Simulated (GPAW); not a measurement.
# Calculated records

```xyz
5
Lattice="2.915 0.000 0.000 -1.458 2.524 0.000 0.000 0.000 20.928" Properties=species:S:1:pos:R:3 subject="Work function of Cr2NOS MXene monolayer at several levels" method="GPAW, PAW setups; slab in vacuum (and 2 further levels or steps)" program="GPAW 26.7.0" settings_of_one_run="mode pw, cutoff 500 eV, PBE, k mesh (12, 12), fermi-dirac smearing, smearing width 0.05 eV, nbands 160, dipole on, probe 5.8 Å, vac 8 Å, collinear spin, starting moments 0 2 0 2 0 μB" cost="9 runs, 1.6 h in all on 1 thread of Arm Neoverse V1, shared host (the runs of this entry)" notes="The relaxation of atoms and cell ran in a fully periodic cell without the dipole layer, so the atoms of this polar layer felt a small spurious field. One magnetic start was tried; another order may lie lower. The layer’s cell and atoms come from the relaxation; spin-orbit coupling and temperature are left out." work_function_upper_and_lower_face="6.568 and 4.936 eV" dipole_along_the_normal="-0.0665 e Å"
S     0.000    1.683    8.000
Cr    1.458    0.842    9.564
N     0.000    0.000   10.707
Cr    0.000    1.683   12.010
O     1.458    0.842   12.928
```

[Logs are printed without paths, hosts, clocks, repeated set-up lines and the standing remarks that a program may print on its own settings, such as how far it seeks lower states.]

[Hosts, paths, dates, database ids (printed as entryN), source tags and the programs' standing remarks are cut or masked in the printed files.]
